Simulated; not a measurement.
# GeSe (model cell, started as NiAs type): a soft mode frozen in, part 2 of 2

Aim: this structure of GeSe (model cell, started as NiAs type) is to be tested for unstable modes, and one is followed downhill.

DFT PBEsol, scalar-relativistic, plane waves, PAW; PAW set soft_1.

So far, highest frequency on the path or at a solved wavevector (cm⁻¹): step 2 (phonons on a q mesh) 208. Also lowest frequency on the path (cm⁻¹): step 2 -90.3.

The structure was built from a prototype and need not be the compound's stable phase.

### Step 6. Relaxing from the distorted cell

Starting from the lowest point found, all atoms and the cell are let go, so that strain and other modes of the same symmetry can join in.

input.yaml

```yaml
crystal:
  lattice:
    - [3.8334264189, -2.801e-06, 0.0]
    - [-1.9167107837, 3.3198460628, 0.0]
    - [0.0, 0.0, 6.892626447]
  atoms:
    - { symbol: Ge, position: [0.0, 0.0, 0.0203115606] }
    - { symbol: Ge, position: [0.0, 0.0, 0.5203115606] }
    - { symbol: Se, position: [0.3333333333, 0.6666666667, 0.2313193622] }
    - { symbol: Se, position: [0.6666666667, 0.3333333333, 0.7313193622] }
kpoints:
  mp_grid: { grid: [12, 12, 8] }
hamiltonian:
  xc: pbesol
  pseudopotentials: { kind: paw, paw: { folder: soft_1 }, xc_functional: pbe }
scf:
  occupations: { method: methfessel_paxton, width: 0.2 }
output:
  forces: true
  stress: true
  eigenvalues: true
relax:
  adjacent_minimum: "off"
  f_tol: 0.002
  max_steps: 120
  cell: { stress_tol: 0.03 }
```

Launch:

```
$ dft run input.yaml --threads 4 --pin off --max-ram 10240MiB --backend cpu --events-out ev --progress --plain --runs-dir out
```

Numbers of over 12 decimals in the logs are rounded to 6 here.

The program printed:

```text
[...]
Crystal: 4 atoms, lattice volume = 87.718 Å³
Basis set: ecut = 420 eV, 1703 PW (Γ), exchange–correlation on 54×54×96 points (8 copies of the dense FFT grid, shifted against one another)
Bands: 36, of which v1, the nominal top of the filled ones, is band 30 counted from 1 (29 counted from 0)
Symmetry: 12 space group operations
[...]
k-points: 95 of 1152 (time reversal used)
[...]
SCF iter   1: F=—  HF=-19356.540858 eV  |F-HF|=—  |Δ(HF+E_count)|=         —  Δρ=3.23e-2  dr2=1.17e0  ethr=3.10e-3  ⟨swp⟩=5.5  Hψ=11589  notcnv=0
[...]
SCF iter   9: F=-19356.135826 eV  HF=-19356.135826 eV  |F-HF|=7.48e-9  |Δ(HF+E_count)|=   3.26e-7  S|Δr|=    0.00e0  Δρ=5.21e-6  dr2=3.26e-8  ethr=1.67e-10  ⟨swp⟩=8.3  Hψ=15991  notcnv=0
SCF 1 converged in 9 iterations: F = -19356.135826 eV  dr2 = 3.26e-8
[...]
relax step   1: F+E_penalty+E_count = -19356.13582592 eV  Δ(F+E_penalty+E_count) = +0.000e0 eV  max|allowed force component| = 7.172e-3 eV/Å  Δτ_max = 0.0000 Å  P = +2.004 GPa  Ω = 87.718 Å³  (9 SCF iters, dr2 threshold 1.00e-7 eV, accepted)
Crystal: 4 atoms, lattice volume = 93.455 Å³
Basis set: ecut = 420 eV, 1837 PW (Γ), exchange–correlation on 54×54×96 points (8 copies of the dense FFT grid, shifted against one another)
[...]
SCF iter   7: F=-19356.170901 eV  HF=-19356.170901 eV  |F-HF|=9.17e-8  |Δ(HF+E_count)|=   7.86e-7  S|Δr|=    0.00e0  Δρ=1.56e-5  dr2=3.09e-7  ethr=6.67e-10  ⟨swp⟩=5.9  Hψ=15743  notcnv=0
SCF 2 converged in 7 iterations: F = -19356.170901 eV  dr2 = 3.09e-7
relax step   2: F+E_penalty+E_count = -19356.17090115 eV  Δ(F+E_penalty+E_count) = -3.508e-2 eV  max|allowed force component| = 2.047e-1 eV/Å  Δτ_max = 0.0264 Å  P = -1.440 GPa  Ω = 93.455 Å³  energy of the carried Pulay correction = -7.511e-4 eV  (7 SCF iters, dr2 threshold 4.00e-7 eV, accepted)
Crystal: 4 atoms, lattice volume = 92.419 Å³
Basis set: ecut = 420 eV, 1801 PW (Γ), exchange–correlation on 54×54×96 points (8 copies of the dense FFT grid, shifted against one another)
[...]
SCF iter   6: F=-19356.184668 eV  HF=-19356.184668 eV  |F-HF|=1.97e-7  |Δ(HF+E_count)|=   1.61e-7  S|Δr|=    0.00e0  Δρ=1.45e-5  dr2=2.13e-7  ethr=6.67e-10  ⟨swp⟩=6.5  Hψ=17092  notcnv=0
SCF 3 converged in 6 iterations: F = -19356.184668 eV  dr2 = 2.13e-7
relax step   3: F+E_penalty+E_count = -19356.18466780 eV  Δ(F+E_penalty+E_count) = -1.377e-2 eV  max|allowed force component| = 1.755e-1 eV/Å  Δτ_max = 0.0042 Å  P = -0.788 GPa  Ω = 92.419 Å³  energy of the carried Pulay correction = -6.190e-4 eV  (6 SCF iters, dr2 threshold 4.00e-7 eV, accepted)
[...]
relax step   4: F+E_penalty+E_count = -19356.20609832 eV  Δ(F+E_penalty+E_count) = -2.143e-2 eV  max|allowed force component| = 5.687e-2 eV/Å  Δτ_max = 0.0406 Å  P = +0.868 GPa  Ω = 91.578 Å³  energy of the carried Pulay correction = -5.106e-4 eV  (8 SCF iters, dr2 threshold 4.00e-7 eV, accepted)
[...]
relax step   5: F+E_penalty+E_count = -19356.20916984 eV  Δ(F+E_penalty+E_count) = -3.072e-3 eV  max|allowed force component| = 4.343e-3 eV/Å  Δτ_max = 0.0006 Å  P = +0.234 GPa  Ω = 92.503 Å³  energy of the carried Pulay correction = -6.299e-4 eV  (6 SCF iters, dr2 threshold 4.00e-7 eV, accepted)
[...]
relax step   6: F+E_penalty+E_count = -19356.20978503 eV  Δ(F+E_penalty+E_count) = -6.152e-4 eV  max|allowed force component| = 2.413e-3 eV/Å  Δτ_max = 0.0049 Å  P = +0.016 GPa  Ω = 93.135 Å³  energy of the carried Pulay correction = -7.106e-4 eV  (5 SCF iters, dr2 threshold 2.60e-7 eV, accepted)
[...]
relax step   7: F+E_penalty+E_count = -19356.20993081 eV  Δ(F+E_penalty+E_count) = -1.458e-4 eV  max|allowed force component| = 1.928e-3 eV/Å  Δτ_max = 0.0022 Å  P = +0.005 GPa  Ω = 93.250 Å³  energy of the carried Pulay correction = -7.251e-4 eV  (5 SCF iters, dr2 threshold 3.07e-8 eV, accepted)
[...]
relax step   8: F+E_penalty+E_count = -19356.21190641 eV  Δ(F+E_penalty+E_count) = -1.976e-3 eV  max|allowed force component| = 1.289e-3 eV/Å  Δτ_max = 0.0000 Å  P = +0.033 GPa  Ω = 93.250 Å³  stress off target by 1.02e-1 GPa  SCF on the basis re-selected at this cell (its energy is not comparable with the rows above)  (9 SCF iters)
[...]
relax step   9: F+E_penalty+E_count = -19356.21200452 eV  Δ(F+E_penalty+E_count) = -9.811e-5 eV  max|allowed force component| = 1.458e-4 eV/Å  Δτ_max = 0.0022 Å  P = +0.007 GPa  Ω = 93.399 Å³  energy of the carried Pulay correction = -2.041e-5 eV  (5 SCF iters, dr2 threshold 2.60e-8 eV, accepted)
[...]
SCF iter   6: F=-19356.212026 eV  HF=-19356.212026 eV  |F-HF|=3.64e-12  |Δ(HF+E_count)|=  4.00e-11  S|Δr|=    0.00e0  Δρ=8.69e-8  dr2=1.13e-11  ethr=1.00e-12  ⟨swp⟩=4.2  Hψ=14167  notcnv=0
SCF 10 converged in 6 iterations: F = -19356.212026 eV  dr2 = 1.13e-11
relax step  10: F+E_penalty+E_count = -19356.21202598 eV  Δ(F+E_penalty+E_count) = -2.145e-5 eV  max|allowed force component| = 1.669e-4 eV/Å  Δτ_max = 0.0000 Å  P = +0.007 GPa  Ω = 93.399 Å³  stress off target by 1.43e-2 GPa  SCF on the basis re-selected at this cell (its energy is not comparable with the rows above)  (6 SCF iters)
[...]
SCF converged after 6 iterations
[...]
Free energy (F): -19356.212026 eV
[...]
Internal energy: -19356.213723 eV  (E = F + TS)
E sigma→0 (E₀):  -19356.212450 eV
Entropy (-TS):   0.001697 eV (0.424 meV/atom)
Fermi energy:    8.801641 eV
[...]
--- Forces (eV/Å), atoms counted from 1 ---
  atom   1  Ge    -0.00000000    -0.00000000    -0.00016691
  atom   2  Ge     0.00000000     0.00000000    -0.00016691
  atom   3  Se    -0.00000000    -0.00000000     0.00016684
  atom   4  Se     0.00000000     0.00000000     0.00016684
  max |Σ_I F_I| component: 1.30e-7 eV/Å
--- Stress (GPa, compression-positive) ---
        0.003353      -0.000000       0.000000
       -0.000000       0.003353       0.000000
       -0.000000       0.000000       0.014308
  P = ⅓ Tr σ = 0.0070 GPa (0.070 kbar)
--- Band table (eV; the first three rows and the last of 95) ---
  k-point 0: bands = [... 26 lower, 6.7310, 6.9242, 6.9242, 8.7641, 10.1717, 11.1086, 11.2939, 11.2939, ... 2 higher]
  k-point 1: bands = [... 26 lower, 6.7386, 6.9172, 6.9172, 8.6239, 10.2738, 11.1113, 11.2940, 11.2940, ... 2 higher]
  k-point 2: bands = [... 26 lower, 6.7601, 6.8970, 6.8970, 8.2794, 10.4981, 11.1049, 11.2984, 11.2984, ... 2 higher]
  k-point 94: bands = [... 26 lower, 5.3782, 5.3782, 6.0188, 6.0188, 8.8834, 8.8834, 12.8666, 12.8666, ... 2 higher]
--- Relaxed structure (8 steps of the walk, 8 accepted, 2 SCFs on fresh bases) ---
  F+E_penalty+E_count = -19356.21202598 eV   max|allowed force component| = 1.669e-4 eV/Å   (the final SCF, on the basis selected at the relaxed cell)
  cell:  # Å, volume = 93.3989 Å³
    - [3.757941, -2.745851748998263e-6, 0]
    - [-1.878968, 3.254474, 0]
    - [0, 0, 7.636799]
  atoms:
    - { symbol: Ge, position: [0, 0, 0.031901] }
    - { symbol: Ge, position: [0, 0, 0.531901] }
    - { symbol: Se, position: [0.333333, 0.666667, 0.219730] }
    - { symbol: Se, position: [0.666667, 0.333333, 0.719730] }
```

The job ended after 81 s (4 threads of Arm Neoverse V1, shared host; peak memory 0.54 GiB; 5.3 min of CPU time).

Relaxation path:

```tsv
step	energy less that of the first step (eV)	largest force component (eV/Å)	pressure (GPa)	volume (Å³)
1	0.0000	0.0072	2.00	87.72
2	-0.0351	0.2047	-1.44	93.45
3	-0.0488	0.1755	-0.79	92.42
4	-0.0703	0.0569	0.87	91.58
5	-0.0733	0.0043	0.23	92.50
6	-0.0740	0.0024	0.02	93.14
7	-0.0741	0.0019	0.01	93.25
8*	-0.0761	0.0013	0.03	93.25
9	-0.0762	0.0001	0.01	93.40
10*	-0.0762	0.0002	0.01	93.40
```

Relaxation steps marked * repeat the geometry before them on a plane-wave basis chosen anew for their cell, so energy and pressure can jump there.

The run keeps the 12 symmetry operations that it works with, so distortions that break them were not tested.

```tsv
conventional cell, symmetrised	before	after	change
a (Å)	3.833	3.758	-2.0 %
b (Å)	3.833	3.758	-2.0 %
c (Å)	6.893	7.637	+10.8 %
volume (Å³/atom)	21.93	23.35	+6.5 %
```

The atoms that moved most (Å, as changes of fractional coordinates times the final cell):

```tsv
atom	dx	dy	dz	length
Se3	0.000	0.000	-0.089	0.089
Ge1	0.000	0.000	0.089	0.089
Ge2	0.000	0.000	0.089	0.089
Se4	0.000	0.000	-0.089	0.089
```

Final coordinates:

```xyz
4
Lattice="3.7579 0.0000 0.0000 -1.8790 3.2545 0.0000 0.0000 0.0000 7.6368" Properties=species:S:1:pos:R:3 pbc="T T T"
Ge    0.0000    0.0000    0.2436
Ge    0.0000    0.0000    4.0620
Se    0.0000    2.1696    1.6780
Se    1.8790    1.0848    5.4964
```

This step gave:

| Property | Result |
| --- | --- |
| pressure | 0.007005 GPa |
| volume per atom | 23.35 Å³ |

The distorted start has space group P6_3mc; the relaxation ends in P6_3mc.

### Step 7. The new phase in its own primitive cell

The relaxed structure is symmetrised, reduced to its primitive cell and relaxed tightly, as its phonons need.

input.yaml, the sections that differ from step 6:

```yaml
crystal:
  lattice:
    - [3.7579410103, 0.0, 0.0]
    - [-1.8789705051, 3.2544723808, 0.0]
    - [0.0, 0.0, 7.636799344]
  atoms:
    - { symbol: Ge, position: [0.0, 0.0, 0.0319006229] }
    - { symbol: Ge, position: [0.0, 0.0, 0.5319006229] }
    - { symbol: Se, position: [0.3333333333, 0.6666666667, 0.2197302999] }
    - { symbol: Se, position: [0.6666666667, 0.3333333333, 0.7197302999] }
kpoints:
  mp_grid: { grid: [15, 15, 6] }
relax:
  adjacent_minimum: "off"
  f_tol: 0.001
  max_steps: 60
  cell: { stress_tol: 0.01 }
# hamiltonian, scf, output: as in step 6
```

The program printed:

```text
[...]
Crystal: 4 atoms, lattice volume = 93.399 Å³
Basis set: ecut = 420 eV, 1813 PW (Γ), exchange–correlation on 54×54×108 points (8 copies of the dense FFT grid, shifted against one another)
Bands: 36, of which v1, the nominal top of the filled ones, is band 30 counted from 1 (29 counted from 0)
Symmetry: 12 space group operations
[...]
--- Relaxed structure (3 steps of the walk, 3 accepted, 1 SCFs on fresh bases) ---
[...]
cell:  # Å, volume = 93.4907 Å³
    - [3.759091, -2.8876313998284353e-11, 0]
    - [-1.879546, 3.255469, 0]
    - [0, 0, 7.639621]
  atoms:
    - { symbol: Ge, position: [0, 0, 0.032002] }
    - { symbol: Ge, position: [0, 0, 0.532002] }
    - { symbol: Se, position: [0.333333, 0.666667, 0.219629] }
    - { symbol: Se, position: [0.666667, 0.333333, 0.719629] }
[key lines of the parts left out:]
SCF converged after 5 iterations
Free energy (F): -19356.209418 eV
Fermi energy:    8.836062 eV
P = ⅓ Tr σ = -0.0014 GPa (-0.014 kbar)
```

Run time: 35 s. Hardware: 4 threads; peak memory 0.58 GiB; 2.3 min of CPU time.

Little changed from the start: no atom moved by 0.005 Å and no cell edge by 0.1 %.

This step gave:

```
pressure        : -0.001407 GPa
volume per atom : 23.37 Å³
```

The largest force component left is 0.30 meV/Å and the pressure is -0.001 GPa, within the tolerances set. The cell now holds 23.37 Å³/atom.

### Step 8. Modes of the new phase, k-mesh 15×15×6

A relaxed structure may still be a saddle point, so its zone-centre modes are computed. No field response is asked, since the mesh shows no gap.

input.yaml, the sections that differ from step 7:

```yaml
crystal:
  lattice:
    - [3.7590914645, 0.0, 0.0]
    - [-1.8795457322, 3.2554687034, 0.0]
    - [0.0, 0.0, 7.6396214007]
  atoms:
    - { symbol: Ge, position: [0.0, 0.0, 0.0320016941] }
    - { symbol: Ge, position: [0.0, 0.0, 0.5320016941] }
    - { symbol: Se, position: [0.3333333333, 0.6666666667, 0.2196292287] }
    - { symbol: Se, position: [0.6666666667, 0.3333333333, 0.7196292287] }
output:
  eigenvalues: true
phonons:
  method: dfpt
# kpoints, hamiltonian, scf: as in step 7
# relax: removed
```

The program printed:

```text
[...]
Crystal: 4 atoms, lattice volume = 93.491 Å³
Basis set: ecut = 420 eV, 1813 PW (Γ), exchange–correlation on 54×54×108 points (8 copies of the dense FFT grid, shifted against one another)
Bands: 36, of which v1, the nominal top of the filled ones, is band 30 counted from 1 (29 counted from 0)
Symmetry: 12 space group operations
k-points: 368 of 1350 (irreducible under 2 space group operations, time reversal used)
[...]
SCF iter   1: F=—  HF=-19356.713620 eV  |F-HF|=—  |Δ(HF+E_count)|=         —  Δρ=3.49e-2  dr2=1.55e0  ethr=3.10e-3  ⟨swp⟩=5.6  Hψ=45293  notcnv=0
[...]
SCF iter  14: F=-19356.209418 eV  HF=-19356.209418 eV  |F-HF|=3.64e-12  |Δ(HF+E_count)|=  7.28e-12  S|Δr|=    0.00e0  Δρ=3.21e-8  dr2=1.08e-12  ethr=1.00e-12  ⟨swp⟩=10.0  Hψ=61675  notcnv=0
SCF 1 converged in 14 iterations: F = -19356.209418 eV  dr2 = 1.08e-12
[...]
DFPT response loops at Γ: preconditioner auto → Kerker (q_TF=auto, 2.534 Å⁻¹) (partly filled bands, converged f_vac=0.019); β = 1.00, the filter's whole step (`scf.mixing.beta` (0.50) is not read by the response loops under this deck's `scf.mixing.preconditioner`; to damp them name `kerker` or `kerker_dos`, under which they read `scf.mixing.beta`, and type it under 1.00, their step now; both keys bind the ground state too); Broyden in place of MSR1
SCF converged after 14 iterations
[...]
Free energy (F): -19356.209418 eV
[...]
Internal energy: -19356.209764 eV  (E = F + TS)
E sigma→0 (E₀):  -19356.209505 eV
Entropy (-TS):   0.000346 eV (0.086 meV/atom)
Fermi energy:    8.836062 eV
[...]
--- Band table (eV; the first three rows and the last of 368) ---
  k-point 0: bands = [... 26 lower, 6.7166, 6.9092, 6.9092, 8.7450, 10.1559, 11.0883, 11.2790, 11.2790, ... 2 higher]
  k-point 1: bands = [... 26 lower, 6.7299, 6.8969, 6.8969, 8.5078, 10.3246, 11.0914, 11.2798, 11.2798, ... 2 higher]
  k-point 2: bands = [... 26 lower, 6.7661, 6.8626, 6.8626, 7.9679, 10.6423, 11.0589, 11.2933, 11.2933, ... 2 higher]
  k-point 367: bands = [... 26 lower, 4.3678, 5.3045, 6.0564, 7.4190, 9.9535, 10.5860, 11.1415, 11.9865, ... 2 higher]
--- Phonons (Γ-DFPT): 4 representative perturbations + reference, on 368 of 1350 k-points (Σ response iterations 13) ---
  k mesh reduced under 2 symmetry operations, with k and −k counted as one. Each operation leaves every solved perturbation unchanged. A smaller set is not used because it would not reduce the number of displacements times k-points to solve
  ASR residual: 8.695e-5 → 0.000e0 eV/Å²; symmetrization residual: 1.329e-4 eV/Å²
  ASR residual per site (eV/Å²): 8.70e-5 8.70e-5 1.15e-5 1.15e-5
[...]
non-analytic LO–TO correction: not included (Born effective charges unavailable; polar crystals: no LO–TO splitting at Γ)
```

Run time: 3.3 min. Hardware: 4 threads; peak memory 3.8 GiB.

This step gave:

```
sum-rule residual before enforcement                    : 8.70e-5 eV/Å²
point group                                             : 6mm
highest optical mode at the zone centre (no LO-TO term) : 236.5 cm⁻¹
lowest optical zone-centre mode                         : 51.49 cm⁻¹
```

Patterns of degenerate modes are one choice out of their space. The modes at Γ (shares of kinetic energy by element, %):

```tsv
mode	frequency (cm⁻¹)	symmetry	Ge %	Se %
1	0.0	acoustic	48	52
2	0.0	acoustic	48	52
3	0.0	acoustic	48	52
4	51.5	E2	54	46
5	51.5	E2	54	46
6	91.7	B1	37	63
7	157.8	E1	52	48
8	157.8	E1	52	48
9	161.0	E2	46	54
10	161.0	E2	46	54
11	199.4	A1	52	48
12	236.5	B1	63	37
```

Displacements in mode 4 (51.5 cm⁻¹), the largest set to 1:
```
Ge1  1.00 -0.07  0.00
Ge2 -1.00  0.07  0.00
Se3  0.88 -0.06  0.00
Se4 -0.88  0.06  0.00
```

Displacements in mode 6 (91.7 cm⁻¹), the largest set to 1:
```
Ge1  0.00  0.00  0.80
Ge2  0.00  0.00 -0.80
Se3  0.00  0.00  1.00
Se4  0.00  0.00 -1.00
```

Before it was imposed, the acoustic sum rule was missed by 8.7e-5 eV/Å². Small misses are needed for a sound result but don't prove that mesh and cutoff are converged. The lowest optical mode is real, 51.5 cm⁻¹.

### Step 9. Results

| Quantity | Value |
| --- | --- |
| unstable mode of the parent | q = (0, 0, 0), 90i cm⁻¹ |
| depth at the lowest point sampled | 9.59 meV/atom |
| largest atomic shift at that point | 0.14 Å |
| space group reached (within 0.01 Å) | P6_3mc |
| energy gained over the parent (first relaxation, on the mesh of the frozen mode) | 28.7 meV/atom |
| volume per atom, phase reached | 23.4 Å³ |
| lowest optical zone-centre mode, phase reached | 51.5 cm⁻¹ |
| highest optical mode at the zone centre (no LO-TO term), phase reached | 237 cm⁻¹ |

What this shows: Along this mode the structure falls into P6_3mc, 28.7 meV/atom below the parent. At the parent's cell the well is 9.59 meV/atom deep on the steps tried, with its lowest point at a shift of 0.14 Å. Relaxing atoms and cell changes the gain by +19.07 meV/atom against the lowest step (energies at zero smearing). Most of the total comes from this relaxation. The new phase has no imaginary mode at the zone centre of its cell; other wavevectors were not checked. Of the 2 patterns followed to their end from this parent, this one reaches the lowest energy. Each path keeps the symmetry of its pattern, so a lower phase may lie along a pattern not tried. Where the functional closes the gap at Γ, the partly filled states at that one point of a Γ-centred mesh soften the zone-centre modes by up to a few per cent. With no gap, or one that is small against the smearing, the frequencies hang on the k mesh and the smearing, most of all near Kohn anomalies. A semilocal functional can close a gap that the real compound would have, so the metallic treatment may be an artefact of the level. The PAW files were made for PBE and serve the other functionals too. The starting cell was built on a prototype and not taken from a measurement, so the phase need not exist.

[Logs are printed without paths, hosts, clocks, repeated set-up lines and the standing remarks that a program may print on its own settings, such as how far it seeks lower states.]

[Hosts, paths, dates, database ids (printed as entryN), source tags and the programs' standing remarks are cut or masked in the printed files.]
